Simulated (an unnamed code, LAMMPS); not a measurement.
# How settings change the result for aqueous K+ and SO4 2-, 5.3 mol of salt per kg of water at 280 K (154 atoms), part 2 of 3

One fixed geometry of aqueous K+ and SO4 2-, 5.3 mol of salt per kg of water at 280 K (154 atoms) is solved on a ladder of settings. A setting counts as converged where the r.m.s. difference of forces stays under 1 % of the r.m.s. force.

unnamed code; Kohn-Sham DFT, PBE+D4, PAW (set soft_2), plane waves.

The cell: 58 O, 4 S, 84 H and 8 K. The network of contacts between molecules at the start is that of the classical potential that made the cell. The concentration wasn't checked against solubility and may exceed it. The density was typed from a rule of thumb and may lie off the real one at this temperature. Only the Γ point is sampled in the main run, in a cell whose shortest periodic width is 11 Å.

So far. Step 4 (K-mesh 2×2×2): Forces differ from the reference by 1.1 meV/Å r.m.s., 0.14 % of their size, well within a tolerance of 1 %; the energy by -0.35 meV/atom. It took 70 s and 9 cycles; the reference's time can't be set against it, since the two runs asked for unlike analyses.

**5. Support functions medium**

The cell is solved in localised support functions. Besides, the program derives a nominal cutoff of 464 eV for this run, against the reference's 420.

This step: Kohn-Sham DFT, PBE+D4, PAW (set soft_2), localised support functions (medium) (unnamed code).

Contents of input.yaml:

```yaml
crystal:
  lattice:
    - [11.42875, 0.0, 0.0]
    - [0.0, 11.42875, 0.0]
    - [0.0, 0.0, 11.42875]
  atoms:
    [... the 154 atom lines of step 3 ...]
kpoints:
  mp_grid: { grid: [1, 1, 1] }
hamiltonian:
  xc: pbe
  dispersion: d4
scf:
  occupations: { method: fixed }
  eigensolver: { kind: { support_functions: { accuracy: medium } } }
  max_iter: 150
output:
  forces: true
  stress: true
  populations: true
  dos:
    method: { smearing: { sigma: 0.1 } }
    de: 0.1
    projected: { site_lists: { H: [H], K: [K], O: [O], S: [S] } }
  eigenvalues: true
```

Started as:

```sh
$ dft run input.yaml --threads 8 --pin off --max-ram 15872MiB --backend cpu --events-out ev --progress --plain --runs-dir out
```

Numbers of over 12 decimals in the logs are rounded to 6 here.

The log of the run:

```text
Warning: scf.eigensolver.kind.support_functions: disabling space-group detection — the functions' gradient is summed over unrotated k-points, so no spatial operation reduces the k-mesh or symmetrises the density; time reversal is kept, so that k and −k are solved as one point where they differ and the mesh holds both, and exact exchange and, on two spinor components, a DFT+U term hold to it where the run has them: [...]
Warning: basis.ecutwfc = 464 eV, auto-derived: no grid that the accuracy of the support functions lays serves the files at the lower one that their records recommend; a deck with other species or settings can derive another value
settings of this run that can trade accuracy for cost: scf.eigensolver.kind.support_functions [...]
[...]
Crystal: 154 atoms, lattice volume = 1492.781 Å³
Basis set: ecut = 464 eV, 33833 PW (Γ), exchange–correlation on 180×180×180 points (8 copies of the dense FFT grid, shifted against one another)
Bands: 317, of which v1, the nominal top of the filled ones, is band 264 counted from 1 (263 counted from 0)
Symmetry: 1 space group operations
k-points: 1
[...]
SCF iter   1: F=—  HF=-50189.015519 eV  |F-HF|=—  |Δ(HF+E_count)|=         —  Δρ=1.04e-1  dr2=1.72e2  ethr=1.00e-1
[...]
SCF iter  12: F=—  HF=-50188.811366 eV  |F-HF|=—  |Δ(HF+E_count)|=   3.83e-3  Δρ=1.92e-5  dr2=8.57e-6  ethr=6.39e-9  κ⁻¹=1.9e-5(r=7)
SCF iter  13: F=-50188.814394 eV  HF=-50188.814395 eV  |F-HF|=6.98e-7  |Δ(HF+E_count)|=   3.03e-3  Δρ=1.18e-5  dr2=2.78e-6  ethr=1.62e-9
SCF 1 converged in 13 iterations: F = -50188.853406 eV  dr2 = 2.78e-6
[...]
output.dos: on the support functions the solved levels are converged up to 8.417 eV from the Fermi level, so that the curves end at 7.855 eV, below the run's highest bands: a larger scf.n_extra_bands or scf.max_iter (beside forces or a stress its default or more) can extend them
SCF converged after 13 iterations
Stability not checked: this state was not tested for a lower state beside it, because the mixer in use, unlike msr1, does not test its closes by its own steps (another_mixer; see scf.mixing.algorithm and scf.lower_state_search)
Free energy (F): -50188.853406 eV
[...]
Internal energy: -50188.853406 eV  (E = F + TS)
E sigma→0 (E₀):  -50188.853406 eV
Fermi energy:    0.057121 eV
[...]
Σ components = -50188.853406   (vs F -50188.853406, Δ=0.00e0)
--- Forces (eV/Å), atoms counted from 1 ---
  atom   1  O     -2.83944802     1.87154951    -3.32470729
  atom   2  S      1.80983935     0.93849466     0.38351844
  atom   3  O      0.22640235     1.68168251     1.51428650
  atom   4  O     -2.53499829    -0.99992417     1.92482744
[...]
atom 154  K     -0.00203992    -0.33026623     0.21344713
  max |Σ_I F_I| component: 3.17e-3 eV/Å
--- Stress (GPa, compression-positive) ---
        3.007271      -0.461418       0.385593
       -0.461418       2.217921      -0.144316
        0.385592      -0.144313       2.878464
  P = ⅓ Tr σ = 2.7012 GPa (27.012 kbar)
--- Band table (eV) ---
[...]
--- Löwdin populations: 154 sites ---
  site symbol       q [e]
     0      O      6.8028
     1      S      3.3952
     2      O      6.7396
[...]
153      K      8.1599
  spilling = 0.011686 (of n_electrons = 528.000000)
[...]
```

The job ended after 78 s (8 threads of Intel Xeon Platinum 8375C at 2.90GHz (Ice Lake), shared host; peak memory 3.7 GiB).

The program notes that the band table was not solved further than the SCF left it and it switched symmetry off.

Keys that differ from the reference: support_functions.accuracy = "medium" and scf.max_iter = 150.

Forces differ from the reference by 12 meV/Å r.m.s., 1.5 % of their size, over a tolerance of 1 %; the energy by -6.0 meV/atom and the pressure by -0.066 GPa. It took 78 s and 13 cycles; the reference's time can't be set against it, since the two runs asked for unlike analyses.

**6. JTH PAW set (1380 eV)**

Another set of potentials is tried, to see how much of the result hangs on them. Both sets freeze the same number of core electrons. Besides, the cutoff goes from 420 to 1380 eV.

This step: Kohn-Sham DFT, PBE+D4, PAW (jth set), plane waves (unnamed code).

input.yaml, the sections that differ from step 5:

```yaml
hamiltonian:
  xc: pbe
  dispersion: d4
  pseudopotentials: { kind: paw, source: jth }
scf:
  occupations: { method: fixed }
output:
  forces: true
  stress: true
  populations: true
  dos:
    method: { smearing: { sigma: 0.15 } }
    de: 0.1
    projected: { site_lists: { H: [H], K: [K], O: [O], S: [S] } }
  eigenvalues: true
# crystal, kpoints: as in step 5
```

The log of the run:

```text
Warning: <dir> the checks of this O dataset prove no rule for summing its radial tables, as where they were carried onto another mesh than they were made on, and Gregory's rule is taken, under which a leading mesh point left out moves its sums only by what lay on the interval it spanned. [...]
Warning: <dir> the checks of this S dataset prove no rule for summing its radial tables, as where they were carried onto another mesh than they were made on, and Gregory's rule is taken, under which a leading mesh point left out moves its sums only by what lay on the interval it spanned. [...]
Warning: <dir> the checks of this H dataset prove no rule for summing its radial tables, as where they were carried onto another mesh than they were made on, and Gregory's rule is taken, under which a leading mesh point left out moves its sums only by what lay on the interval it spanned. [...]
Warning: <dir> the checks of this K dataset prove no rule for summing its radial tables, as where they were carried onto another mesh than they were made on, and Gregory's rule is taken, under which a leading mesh point left out moves its sums only by what lay on the interval it spanned. [...]
[...]
Crystal: 154 atoms, lattice volume = 1492.781 Å³
Basis set: ecut = 1380 eV, 173925 PW (Γ), exchange–correlation on 288×288×288 points (8 copies of the dense FFT grid, shifted against one another)
Bands: 418, of which v1, the nominal top of the filled ones, is band 264 counted from 1 (263 counted from 0)
Symmetry: 1 space group operations
[...]
k-points: 1
[...]
SCF iter   1: F=—  HF=-50249.529694 eV  |F-HF|=—  |Δ(HF+E_count)|=         —  Δρ=1.09e-1  dr2=1.95e2  ethr=3.10e-3  ⟨swp⟩=9.0  Hψ=2356  notcnv=0  defer=152
[...]
SCF iter  12: F=—  HF=-50185.170511 eV  |F-HF|=—  |Δ(HF+E_count)|=   6.37e-8  Δρ=2.90e-6  dr2=1.15e-7  ethr=2.47e-10  ⟨swp⟩=2.0  Hψ=523  notcnv=0  defer=152
SCF iter  13: F=-50185.170512 eV  HF=-50185.170512 eV  |F-HF|=1.57e-8  |Δ(HF+E_count)|=   6.98e-8  Δρ=1.60e-6  dr2=2.90e-8  ethr=1.89e-11  ⟨swp⟩=27.0  Hψ=4603  notcnv=0
SCF 1 converged in 13 iterations: F = -50185.170512 eV  dr2 = 2.90e-8
[...]
SCF converged after 13 iterations
Free energy (F): -50185.170512 eV
[...]
Internal energy: -50185.170512 eV  (E = F + TS)
E sigma→0 (E₀):  -50185.170512 eV
Fermi energy:    0.058169 eV
[...]
Σ components = -50185.170512   (vs F -50185.170512, Δ=0.00e0)
--- Forces (eV/Å), atoms counted from 1 ---
  atom   1  O     -2.75385452     1.80759151    -3.19145084
  atom   2  S      1.83028334     0.90297096     0.31992743
  atom   3  O      0.17272913     1.60945741     1.45759375
  atom   4  O     -2.43585826    -0.92260285     1.84194182
[...]
atom 154  K     -0.00180834    -0.33397935     0.22055440
  max |Σ_I F_I| component: 1.21e-4 eV/Å
--- Stress (GPa, compression-positive) ---
        3.103354      -0.452107       0.371661
       -0.452107       2.344371      -0.143767
        0.371661      -0.143767       2.963156
  P = ⅓ Tr σ = 2.8036 GPa (28.036 kbar)
--- Band table (eV) ---
[...]
--- Löwdin populations: 154 sites ---
  site symbol       q [e]
     0      O      6.7377
     1      S      3.5211
     2      O      6.6928
[...]
153      K      8.5297
  spilling = 0.010810 (of n_electrons = 528.000000)
```

It took 56 s on 8 threads; peak memory 12 GiB; 6.9 min of CPU time.

Notices of the run: radial quadrature taken.

Keys that differ from the reference: hamiltonian.pseudopotentials.kind = "paw" and hamiltonian.pseudopotentials.source = "jth".

Forces differ from the reference by 35 meV/Å r.m.s., 4.5 % of their size; the pressure by +0.037 GPa. It took 56 s and 13 cycles; the reference's time can't be set against it, since the two runs asked for unlike analyses.

**7. Support functions low**

With localised support functions most steps grow linearly with size, though the diagonalisation grows faster unless the density matrix is cut; this run measures error and cost at this size.

This step: Kohn-Sham DFT, PBE+D4, PAW (set soft_2), localised support functions (low) (unnamed code).

input.yaml, the sections that differ from step 6:

```yaml
hamiltonian:
  xc: pbe
  dispersion: d4
scf:
  occupations: { method: fixed }
  eigensolver: { kind: { support_functions: { accuracy: low } } }
  max_iter: 150
output:
  forces: true
  stress: true
  populations: true
  dos:
    method: { smearing: { sigma: 0.1 } }
    de: 0.1
    projected: { site_lists: { H: [H], K: [K], O: [O], S: [S] } }
  eigenvalues: true
# crystal, kpoints: as in step 6
```

The log of the run:

```text
[...]
Crystal: 154 atoms, lattice volume = 1492.781 Å³
Basis set: ecut = 420 eV, 29039 PW (Γ), exchange–correlation on 180×180×180 points (8 copies of the dense FFT grid, shifted against one another)
Bands: 317, of which v1, the nominal top of the filled ones, is band 264 counted from 1 (263 counted from 0)
Symmetry: 1 space group operations
k-points: 1
[...]
SCF iter   1: F=—  HF=-50189.010450 eV  |F-HF|=—  |Δ(HF+E_count)|=         —  Δρ=1.04e-1  dr2=1.72e2  ethr=1.00e-1
[...]
SCF iter  11: F=—  HF=-50188.806940 eV  |F-HF|=—  |Δ(HF+E_count)|=   5.08e-3  Δρ=3.48e-5  dr2=3.38e-5  ethr=4.79e-8  κ⁻¹=2.1e-5(r=7)
SCF iter  12: F=-50188.810802 eV  HF=-50188.810802 eV  |F-HF|=7.43e-7  |Δ(HF+E_count)|=   3.86e-3  Δρ=1.92e-5  dr2=8.59e-6  ethr=6.39e-9
SCF 1 converged in 12 iterations: F = -50188.853301 eV  dr2 = 8.59e-6
[...]
SCF converged after 12 iterations
[...]
Free energy (F): -50188.853301 eV
[...]
Internal energy: -50188.853301 eV  (E = F + TS)
E sigma→0 (E₀):  -50188.853301 eV
Fermi energy:    0.057157 eV
[...]
Σ components = -50188.853301   (vs F -50188.853301, Δ=0.00e0)
--- Forces (eV/Å), atoms counted from 1 ---
  atom   1  O     -2.83911160     1.87138994    -3.32444308
  atom   2  S      1.80951659     0.93834882     0.38325106
  atom   3  O      0.22653097     1.68187267     1.51452135
  atom   4  O     -2.53506750    -1.00000991     1.92497265
[...]
atom 154  K     -0.00189887    -0.32993102     0.21332417
  max |Σ_I F_I| component: 3.80e-3 eV/Å
--- Stress (GPa, compression-positive) ---
        3.007732      -0.461533       0.385493
       -0.461534       2.218234      -0.144390
        0.385492      -0.144387       2.879074
  P = ⅓ Tr σ = 2.7017 GPa (27.017 kbar)
--- Band table (eV) ---
[...]
--- Löwdin populations: 154 sites ---
  site symbol       q [e]
     0      O      6.8029
     1      S      3.3951
     2      O      6.7396
[...]
153      K      8.1599
  spilling = 0.011685 (of n_electrons = 528.000000)
[...]
```

The job ended after 74 s (8 threads; peak memory 3.6 GiB; 9.3 min of CPU time).

Keys that differ from the reference: support_functions.accuracy = "low" and scf.max_iter = 150.

Forces differ from the reference by 12 meV/Å r.m.s., 1.5 % of their size, over a tolerance of 1 %; the energy by -6.0 meV/atom and the pressure by -0.065 GPa. It took 74 s and 12 cycles; the reference's time can't be set against it, since the two runs asked for unlike analyses.

**8. Cost against change**

Differences are against the plane-wave reference (Kohn-Sham DFT, PBE+D4, PAW (set soft_2), plane waves), whose r.m.s. force component is 0.778 eV/Å. Energies are set beside the reference only for runs with its functional, potentials and electron count. Times are for 8 threads of Intel Xeon Platinum 8375C at 2.90GHz (Ice Lake), shared host. The reference's time includes ELF and grids, which some other runs skip.

```
                     run  Δ force, r.m.s. (meV/Å)  share of r.m.s. force (%)  Δ energy (meV/atom)  Δ pressure (GPa)  Δ gap (eV)  cycles  time  host memory (GiB)
               reference                        -                          -                    -                 -           -       9  12 s                2.1
            k-mesh 2×2×2                     1.12                      0.143               -0.350           -0.0012      3.0e-4       9  70 s                 12
support functions medium                     11.6                       1.50                -5.97           -0.0655      3.0e-4      13  78 s                3.7
   JTH PAW set (1380 eV)                     35.0                       4.50                    -            0.0369      0.0019      13  56 s                 12
   support functions low                     11.7                       1.50                -5.97            -0.065      1.0e-4      12  74 s                3.6
```

(Continued in part 3 of 3.)

[Logs are printed without paths, hosts, clocks, repeated set-up lines and the standing remarks that a program may print on its own settings, such as how far it seeks lower states.]

[Hosts, paths, dates, database ids (printed as entryN), source tags and the programs' standing remarks are cut or masked in the printed files.]
